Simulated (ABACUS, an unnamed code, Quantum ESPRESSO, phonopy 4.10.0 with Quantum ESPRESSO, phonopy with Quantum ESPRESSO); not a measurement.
# ScBiTe3 (Pm-3m): zone-centre modes from displaced atoms

Is this structure of ScBiTe3 (Pm-3m) stable at the zone centre?

Calculated with Quantum ESPRESSO 7.5; DFT PBE, scalar-relativistic, plane waves, SSSP efficiency pseudopotentials (first level).

The structure was built from a prototype and need not be the compound's stable phase.

### 1. Set-up

It takes space group Pm-3m (No. 221, cubic). The conventional cell has a = 5.742 Å, b = 5.742 Å, c = 5.742 Å, α = 90.00°, β = 90.00°, γ = 90.00°. Nearest to Bi lie 12 Te at 4.06 Å. Nearest to Sc lie 6 Te at 2.87 Å. Nearest to Te lie 2 Sc at 2.87 Å. Farther neighbours and most contacts between anions are not listed.

Coordinates:

```cif
data_structure
_symmetry_space_group_name_H-M 'Pm-3m'
_symmetry_Int_Tables_number 221
_cell_length_a 5.7424
_cell_length_b 5.7424
_cell_length_c 5.7424
_cell_angle_alpha 90.000
_cell_angle_beta 90.000
_cell_angle_gamma 90.000
_cell_volume 189.36
loop_
_atom_site_label
_atom_site_type_symbol
_atom_site_symmetry_multiplicity
_atom_site_Wyckoff_symbol
_atom_site_fract_x
_atom_site_fract_y
_atom_site_fract_z
_atom_site_occupancy
Bi1 Bi 1 a 0.00000 0.00000 0.00000 1
Sc1 Sc 1 b 0.50000 0.50000 0.50000 1
Te1 Te 3 c 0.50000 0.50000 0.00000 1
```

### 2. A first look

A cheap run with smearing and empty bands tells whether the crystal has a gap, which sets the smearing width and the k meshes later on.

This step: DFT PBE, scalar-relativistic, plane waves, PAW; PAW set soft_1 (unnamed code).

input.yaml reads:

```yaml
crystal:
  lattice:
    - [5.7424, 0.0, 0.0]
    - [0.0, 5.7424, 0.0]
    - [0.0, 0.0, 5.7424]
  atoms:
    - { symbol: Bi, position: [0.0, 0.0, 0.0] }
    - { symbol: Sc, position: [0.5, 0.5, 0.5] }
    - { symbol: Te, position: [0.5, 0.5, 0.0] }
    - { symbol: Te, position: [0.5, 0.0, 0.5] }
    - { symbol: Te, position: [0.0, 0.5, 0.5] }
kpoints:
  mp_grid: { grid: [4, 4, 4] }
hamiltonian:
  xc: pbe
  pseudopotentials: { kind: paw, paw: { folder: soft_1 } }
scf:
  occupations: { method: gaussian, width: 0.1 }
output:
  forces: true
  stress: true
  eigenvalues: true
```

Launch:

```
$ dft run input.yaml --threads 2 --pin off --max-ram 5120MiB --backend cpu --events-out ev --progress --plain --runs-dir out
```

Numbers of over 12 decimals in the logs are rounded to 6 here.

What it wrote:

```text
Engine: dft, x86_64-unknown-linux-gnu
Pseudopotentials: kind: paw
Pseudopotential: Bi, paw, valence charge 15, recommended cutoff 420 eV (normal), soft_1/Bi.paw
Pseudopotential: Sc, paw, valence charge 11, recommended cutoff 420 eV (normal), soft_1/Sc.paw
Pseudopotential: Te, paw, valence charge 16, recommended cutoff 420 eV (normal), soft_1/Te.paw
Functional definition: PBE
  parameter kappa = 0.804
  parameter beta = 0.066725
  exchange = pbe_x(kappa = kappa, mu = beta*pi^2/3)
  correlation = pbe_c(beta = beta)
Crystal: 5 atoms, lattice volume = 189.357 Å³
Basis set: ecut = 420 eV, 3743 PW (Γ), exchange–correlation on 80×80×80 points (8 copies of the dense FFT grid, shifted against one another)
Bands: 45, of which v1, the nominal top of the filled ones, is band 37 counted from 1 (36 counted from 0)
Symmetry: 48 space group operations
Space group: Pm-3m (ITA 221), of the structure as read, at distance tolerance 5.7e-5 Å
[...]
--- Forces (eV/Å), atoms counted from 1 ---
  atom   1  Bi    -0.00000000    -0.00000000    -0.00000000
  atom   2  Sc     0.00000000    -0.00000000    -0.00000000
  atom   3  Te     0.00000000    -0.00000000     0.00000000
  atom   4  Te    -0.00000000    -0.00000000    -0.00000000
  atom   5  Te     0.00000000    -0.00000000    -0.00000000
  max |Σ_I F_I| component: 6.06e-29 eV/Å
--- Stress (GPa, compression-positive) ---
       -3.559111       0.000000       0.000000
        0.000000      -3.559111       0.000000
        0.000000       0.000000      -3.559111
  P = ⅓ Tr σ = -3.5591 GPa (-35.591 kbar)
--- Band table (eV; the first three rows and the last of 10) ---
  k-point 0: bands = [... 33 lower, 5.9124, 5.9639, 5.9639, 5.9639, 7.6804, 7.6804, 7.6804, 8.0225, ... 3 higher]
  k-point 1: bands = [... 33 lower, 5.3494, 5.7424, 6.0994, 6.0994, 6.9906, 7.5115, 7.5115, 7.7004, ... 3 higher]
  k-point 2: bands = [... 33 lower, 5.2437, 5.5514, 6.0693, 6.3860, 6.3860, 7.0402, 7.0402, 7.7208, ... 3 higher]
  k-point 9: bands = [... 33 lower, 4.5433, 7.1384, 7.1384, 7.1384, 7.3879, 7.3879, 7.3879, 9.4386, ... 3 higher]
[key lines of the parts left out:]
SCF converged after 11 iterations
Free energy (F): -35475.809431 eV
Fermi energy:    6.565406 eV
```

Run time: 1.9 s. Hardware: 2 threads of Intel Xeon 6975P-C (Granite Rapids), shared host; peak memory 0.54 GiB.

Numbers from this step:

| Item | Value |
| --- | --- |
| pressure | -3.559 GPa |
| volume per atom | 37.87 Å³ |
| gap on the k-mesh | 0 eV |

No gap opens on this mesh, so smearing is kept; the start stands at -3.6 GPa.

### 3. The level's own cell, Quantum ESPRESSO PBE

A level has its own equilibrium cell, which is sought here; levels that aren't relaxed below take the first one's cell. Plane waves with SSSP efficiency potentials: the basis doesn't move with the atoms and converges with the cutoff.

This step: DFT PBE, scalar-relativistic, plane waves, SSSP efficiency pseudopotentials (Quantum ESPRESSO 7.5).

relax.py reads:

```python
import os
import numpy as np
from ase.io import read, write
from ase.calculators.espresso import Espresso, EspressoProfile
from ase.constraints import FixSymmetry
from ase.optimize import BFGS
from ase.filters import FrechetCellFilter

def calculator(label):
    return Espresso(profile=EspressoProfile(command='mpirun -n 2 pw.x -nk 2', pseudo_dir=os.path.abspath('pseudo')), directory=label,
                    pseudopotentials={'Bi': 'Bi.upf', 'Sc': 'Sc.upf', 'Te': 'Te.upf'}, kpts=(6, 6, 6),
                    input_data=dict(ecutwfc=61.0, ecutrho=488.0, occupations='smearing', smearing='fd', degauss=0.00735, conv_thr=1e-10,
                                    mixing_beta=0.7, electron_maxstep=200, tprnfor=True, tstress=True))

atoms = read('POSCAR')
atoms.set_constraint(FixSymmetry(atoms, symprec=1e-3))
atoms.calc = calculator('relax')
opt = BFGS(FrechetCellFilter(atoms), trajectory='relax.traj')
if not opt.run(fmax=0.002, steps=80):
    raise RuntimeError('relaxation not converged')
print('cell', atoms.cell.cellpar().round(4), 'volume per atom', round(atoms.get_volume() / len(atoms), 4))
```

POSCAR reads:

```
Bi Sc Te
 1.0000000000000000
     5.7423999999999999    0.0000000000000000    0.0000000000000000
     0.0000000000000000    5.7423999999999999    0.0000000000000000
     0.0000000000000000    0.0000000000000000    5.7423999999999999
 Bi  Sc  Te 
   1   1   3
Direct
  0.0000000000000000  0.0000000000000000  0.0000000000000000
  0.5000000000000000  0.5000000000000000  0.5000000000000000
  0.5000000000000000  0.5000000000000000  0.0000000000000000
  0.5000000000000000  0.0000000000000000  0.5000000000000000
  0.0000000000000000  0.5000000000000000  0.5000000000000000
```

Launch:

```
$ python relax.py
```

What it wrote:

```text
[clock times left out]
Step          Energy          fmax
BFGS:    0    -4852.913257        0.826839
BFGS:    1    -4852.941512        0.780017
BFGS:    2    -4853.139079        0.144018
BFGS:    3    -4853.145413        0.018969
BFGS:    4    -4853.145450        0.000343
cell [ 5.5377  5.5377  5.5377 90.     90.     90.    ] volume per atom 33.9639
```

The steps of the relaxation:

```
step  energy less that of the first step (eV)  volume (Å³)
   1                                   0.0000       189.36
   2                                  -0.0283       188.02
   3                                  -0.2258       167.08
   4                                  -0.2322       170.18
   5                                  -0.2322       169.82
```

```
conventional cell, symmetrised  before  after   change
                         a (Å)   5.742  5.538   -3.6 %
                         b (Å)   5.742  5.538   -3.6 %
                         c (Å)   5.742  5.538   -3.6 %
              volume (Å³/atom)   37.87  33.96  -10.3 %
```

The relaxed structure:

```cif
data_structure
_symmetry_space_group_name_H-M 'P 1'
_symmetry_Int_Tables_number 1
_cell_length_a 5.5377
_cell_length_b 5.5377
_cell_length_c 5.5377
_cell_angle_alpha 90.000
_cell_angle_beta 90.000
_cell_angle_gamma 90.000
_cell_volume 169.82
loop_
_atom_site_label
_atom_site_type_symbol
_atom_site_fract_x
_atom_site_fract_y
_atom_site_fract_z
_atom_site_occupancy
Bi1 Bi 0.00000 0.00000 0.00000 1
Sc2 Sc 0.50000 0.50000 0.50000 1
Te3 Te 0.50000 0.50000 0.00000 1
Te4 Te 0.50000 0.00000 0.50000 1
Te5 Te 0.00000 0.50000 0.50000 1
```

Worked out from the results:

* volume per atom: 33.96 Å³

The cutoff is raised for this step, since the stress converges more slowly than the forces and a low one would shrink the cell.

### 4. Forces on displaced atoms, Quantum ESPRESSO PBE (own cell)

At the zone centre all cells move alike, so single atoms of the unit cell are moved, by 0.03 Å along the few directions that symmetry leaves unlike.

forces.py reads:

```python
import os
import numpy as np
from ase.io import read, write
from ase.calculators.espresso import Espresso, EspressoProfile
from glob import glob

def calculator(label):
    return Espresso(profile=EspressoProfile(command='mpirun -n 2 pw.x -nk 2', pseudo_dir=os.path.abspath('pseudo')), directory=label,
                    pseudopotentials={'Bi': 'Bi.upf', 'Sc': 'Sc.upf', 'Te': 'Te.upf'}, kpts=(6, 6, 6),
                    input_data=dict(ecutwfc=45.0, ecutrho=360.0, occupations='smearing', smearing='fd', degauss=0.00735, conv_thr=1e-10,
                                    mixing_beta=0.7, electron_maxstep=200, tprnfor=True, tstress=False))

forces = []
for name in sorted(glob('POSCAR-*')):
    atoms = read(name, format='vasp')
    atoms.calc = calculator(name.replace('POSCAR', 'disp'))
    forces.append(atoms.get_forces())
    print(name, 'energy', round(atoms.get_potential_energy(), 6), 'eV  largest force', round(float(abs(forces[-1]).max()), 5), 'eV/A', flush=True)
np.save('forces.npy', np.array(forces))
```

POSCAR reads:

```
Bi Sc Te
 1.0000000000000000
     5.5376991999999996    0.0000000000000000    0.0000000000000000
     0.0000000000000000    5.5376991999999996    0.0000000000000000
     0.0000000000000000    0.0000000000000000    5.5376991999999996
 Bi  Sc  Te 
   1   1   3
Direct
  0.0000000000000000  0.0000000000000000  0.0000000000000000
  0.5000000000000000  0.5000000000000000  0.5000000000000000
  0.5000000000000000  0.5000000000000000  0.0000000000000000
  0.5000000000000000  0.0000000000000000  0.5000000000000000
  0.0000000000000000  0.5000000000000000  0.5000000000000000
```

displace.py reads:

```python
import phonopy
from phonopy.interface.calculator import read_crystal_structure, write_supercells_with_displacements

cell, info = read_crystal_structure('POSCAR', interface_mode='vasp')
ph = phonopy.Phonopy(cell, supercell_matrix=[1, 1, 1], primitive_matrix='P')
ph.generate_displacements(distance=0.03)
write_supercells_with_displacements('vasp', ph.supercell, ph.supercells_with_displacements)
ph.save('phonopy_disp.yaml')
print(len(ph.supercells_with_displacements), 'displaced supercells of', len(ph.supercell), 'atoms')
```

Launch:

```
$ python displace.py
$ python forces.py
```

What it wrote:

```text
POSCAR-001 energy -4853.136888 eV  largest force 0.07338 eV/A
POSCAR-002 energy -4853.132982 eV  largest force 0.25235 eV/A
POSCAR-003 energy -4853.133817 eV  largest force 0.22183 eV/A
```

The largest force components lie between 0.073 and 0.25 eV/Å. The forces are taken at 45 Ry, well under the cutoff of the relaxation, so they carry a larger basis error.

### 5. From forces to phonons, Quantum ESPRESSO PBE (own cell)

Forces over shifts give the constants, symmetry fills in the rest, and the drift of the forces is removed so that the acoustic modes vanish at Γ.

phonons.py reads:

```python
import numpy as np
import phonopy

ph = phonopy.load('phonopy_disp.yaml', produce_fc=False, is_nac=False)
f = np.load('forces.npy')
ph.forces = f - f.mean(axis=1, keepdims=True)
ph.produce_force_constants()
ph.symmetrize_force_constants()
ph.run_qpoints([[0, 0, 0]])
print('THz', np.round(ph.qpoints.frequencies[0], 3))
ph.set_irreps([0, 0, 0], degeneracy_tolerance=0.05)
ph.show_irreps()
```

Launch:

```
$ python phonons.py
```

What it wrote:

```text
THz [-2.452 -2.452 -2.452 -1.959 -1.959 -1.959 -1.085 -1.085 -1.085 -0.
 -0.     0.     7.457  7.457  7.457]

-------------------------------
  Irreducible representations
-------------------------------
q-point: [0. 0. 0.]
Point group: m-3m
Point group at q-point: m-3m

Original rotation matrices:

     1         2         3         4         5         6
 --------  --------  --------  --------  --------  --------
  1  0  0  -1  0  0   0 -1  0   0  1  0  -1  0  0   1  0  0
  0  1  0   0 -1  0   1  0  0  -1  0  0   0 -1  0   0  1  0
  0  0  1   0  0 -1   0  0  1   0  0 -1   0  0  1   0  0 -1

     7         8         9        10        11        12
 --------  --------  --------  --------  --------  --------
  0  1  0   0 -1  0   1  0  0  -1  0  0   0 -1  0   0  1  0
 -1  0  0   1  0  0   0 -1  0   0  1  0  -1  0  0   1  0  0
  0  0  1   0  0 -1   0  0 -1   0  0  1   0  0 -1   0  0  1

    13        14        15        16        17        18
 --------  --------  --------  --------  --------  --------
 -1  0  0   1  0  0   0  1  0   0 -1  0   0  0  1   0  0 -1
  0  1  0   0 -1  0   1  0  0  -1  0  0   1  0  0  -1  0  0
  0  0 -1   0  0  1   0  0 -1   0  0  1   0  1  0   0 -1  0

    19        20        21        22        23        24
 --------  --------  --------  --------  --------  --------
  0  0  1   0  0 -1   0  0  1   0  0 -1   0  0  1   0  0 -1
  0 -1  0   0  1  0  -1  0  0   1  0  0   0  1  0   0 -1  0
  1  0  0  -1  0  0   0 -1  0   0  1  0  -1  0  0   1  0  0

    25        26        27        28        29        30
 --------  --------  --------  --------  --------  --------
  0  0 -1   0  0  1   0  0 -1   0  0  1   0  0 -1   0  0  1
  1  0  0  -1  0  0   0 -1  0   0  1  0  -1  0  0   1  0  0
  0 -1  0   0  1  0  -1  0  0   1  0  0   0  1  0   0 -1  0

    31        32        33        34        35        36
 --------  --------  --------  --------  --------  --------
  0  0 -1   0  0  1   0  1  0   0 -1  0   1  0  0  -1  0  0
[...]
37        38        39        40        41        42
 --------  --------  --------  --------  --------  --------
[...]
43        44        45        46        47        48
 --------  --------  --------  --------  --------  --------
[...]
Transformation matrix:

 1.000  0.000  0.000
 0.000  1.000  0.000
 0.000  0.000  1.000

Rotation matrices after transformation matrix:

     E         i        C4        S4       C4^2       sgh
 --------  --------  --------  --------  --------  --------
[...]
C4        S4       C4^2       sgh       C2        sgd
 --------  --------  --------  --------  --------  --------
[...]
C4^2       sgh       C2        sgd       C3        S6
 --------  --------  --------  --------  --------  --------
[...]
C2        sgd       C3        S6        C4        S4
 --------  --------  --------  --------  --------  --------
[...]
C3        S6        C2        sgd       C3        S6
 --------  --------  --------  --------  --------  --------
[...]
C4        S4        C3        S6        C4        S4
 --------  --------  --------  --------  --------  --------
[...]
0  1  0   0 -1  0   0  0  1   0  0 -1   0  0  1   0  0 -1
  1  0  0  -1  0  0   1  0  0  -1  0  0   0 -1  0   0  1  0

    C3        S6        C2        sgd       C3        S6
 --------  --------  --------  --------  --------  --------
  0 -1  0   0  1  0  -1  0  0   1  0  0   0 -1  0   0  1  0
  0  0  1   0  0 -1   0  0  1   0  0 -1   0  0 -1   0  0  1
 -1  0  0   1  0  0   0  1  0   0 -1  0   1  0  0  -1  0  0

    C2        sgd       C3        S6        C4        S4
 --------  --------  --------  --------  --------  --------
 -1  0  0   1  0  0   0  1  0   0 -1  0   1  0  0  -1  0  0
  0  0 -1   0  0  1   0  0 -1   0  0  1   0  0 -1   0  0  1
  0 -1  0   0  1  0  -1  0  0   1  0  0   0  1  0   0 -1  0

Character table:

  1 (  -2.452): T1u
    ( 3,   0.0) ( 3, 180.0) ( 1,   0.0) ( 1, 180.0) ( 1, 180.0) ( 1,   0.0)
    ( 1,   0.0) ( 1, 180.0) ( 1, 180.0) ( 1,   0.0) ( 1, 180.0) ( 1,   0.0)
    ( 1, 180.0) ( 1,   0.0) ( 1, 180.0) ( 1,   0.0) ( 0,   0.0) ( 0,   0.0)
    ( 1, 180.0) ( 1,   0.0) ( 0,   0.0) ( 0,   0.0) ( 1,   0.0) ( 1, 180.0)
    ( 0,   0.0) ( 0,   0.0) ( 1, 180.0) ( 1,   0.0) ( 0,   0.0) ( 0,   0.0)
    ( 1,   0.0) ( 1, 180.0) ( 0,   0.0) ( 0,   0.0) ( 1,   0.0) ( 1, 180.0)
    ( 0,   0.0) ( 0,   0.0) ( 1, 180.0) ( 1,   0.0) ( 0,   0.0) ( 0,   0.0)
    ( 1, 180.0) ( 1,   0.0) ( 0,   0.0) ( 0,   0.0) ( 1,   0.0) ( 1, 180.0)

  4 (  -1.959): T2u
    ( 3,   0.0) ( 3, 180.0) ( 1, 180.0) ( 1,   0.0) ( 1, 180.0) ( 1,   0.0)
    ( 1, 180.0) ( 1,   0.0) ( 1, 180.0) ( 1,   0.0) ( 1,   0.0) ( 1, 180.0)
    ( 1, 180.0) ( 1,   0.0) ( 1,   0.0) ( 1, 180.0) ( 0,   0.0) ( 0,   0.0)
    ( 1,   0.0) ( 1, 180.0) ( 0,   0.0) ( 0,   0.0) ( 1, 180.0) ( 1,   0.0)
    ( 0,   0.0) ( 0,   0.0) ( 1,   0.0) ( 1, 180.0) ( 0,   0.0) ( 0,   0.0)
    ( 1, 180.0) ( 1,   0.0) ( 0,   0.0) ( 0,   0.0) ( 1, 180.0) ( 1,   0.0)
    ( 0,   0.0) ( 0,   0.0) ( 1,   0.0) ( 1, 180.0) ( 0,   0.0) ( 0,   0.0)
    ( 1,   0.0) ( 1, 180.0) ( 0,   0.0) ( 0,   0.0) ( 1, 180.0) ( 1,   0.0)

  7 (  -1.085): T1u
[...]
10 (   0.000): T1u
[...]
13 (   7.457): T1u
    ( 3,   0.0) ( 3, 180.0) ( 1,   0.0) ( 1, 180.0) ( 1, 180.0) ( 1,   0.0)
    ( 1,   0.0) ( 1, 180.0) ( 1, 180.0) ( 1,   0.0) ( 1, 180.0) ( 1,   0.0)
    ( 1, 180.0) ( 1,   0.0) ( 1, 180.0) ( 1,   0.0) ( 0,   0.0) ( 0,   0.0)
    ( 1, 180.0) ( 1,   0.0) ( 0,   0.0) ( 0,   0.0) ( 1,   0.0) ( 1, 180.0)
    ( 0,   0.0) ( 0,   0.0) ( 1, 180.0) ( 1,   0.0) ( 0,   0.0) ( 0,   0.0)
    ( 1,   0.0) ( 1, 180.0) ( 0,   0.0) ( 0,   0.0) ( 1,   0.0) ( 1, 180.0)
    ( 0,   0.0) ( 0,   0.0) ( 1, 180.0) ( 1,   0.0) ( 0,   0.0) ( 0,   0.0)
    ( 1, 180.0) ( 1,   0.0) ( 0,   0.0) ( 0,   0.0) ( 1,   0.0) ( 1, 180.0)
```

Worked out from the results:

* highest optical zone-centre mode (no LO-TO term): 248.8 cm⁻¹
* lowest optical zone-centre mode: -81.8 cm⁻¹

No LO-TO term; unit eigenvectors of the mass-weighted matrix. Modes at Γ, with each element's share of the kinetic energy (negative means imaginary):

```
mode  frequency (cm⁻¹)  symmetry  Bi %  Sc %  Te %
   1             -81.8       T1u    43     3    54
   2             -81.8       T1u    43     3    54
   3             -81.8       T1u    43     3    54
   4             -65.3       T2u     0     0   100
   5             -65.3       T2u     0     0   100
   6             -65.3       T2u     0     0   100
   7             -36.2       T1u    24    28    48
   8             -36.2       T1u    24    28    48
   9             -36.2       T1u    24    28    48
  10               0.0       T1u    33     7    60
  11               0.0       T1u    33     7    60
  12               0.0       T1u    33     7    60
  13             248.8       T1u     0    62    38
  14             248.8       T1u     0    62    38
  15             248.8       T1u     0    62    38
```

Displacements in mode 1 (-81.8 cm⁻¹), the largest set to 1:
```
Bi1  0.00 -0.52  0.99
Sc2  0.00 -0.30  0.57
Te3  0.00  0.52  0.18
Te4  0.00 -0.09 -1.00
Te5  0.00  0.52 -1.00
```

Displacements in mode 8 (-36.2 cm⁻¹), the largest set to 1:
```
Bi1  0.00  0.02 -0.43
Sc2  0.00 -0.05  1.00
Te3  0.00  0.01  0.73
Te4  0.00 -0.03 -0.19
Te5  0.00  0.01 -0.19
```

The lowest optical mode at Γ is imaginary, 82i cm⁻¹.

(Continued in part 2 of 2.)

[Host names and launcher messages were left out of these logs when they were recorded.]

[Logs are printed without paths, hosts, clocks, repeated set-up lines and the standing remarks that a program may print on its own settings, such as how far it seeks lower states.]

[Hosts, paths, dates, database ids (printed as entryN), source tags and the programs' standing remarks are cut or masked in the printed files.]
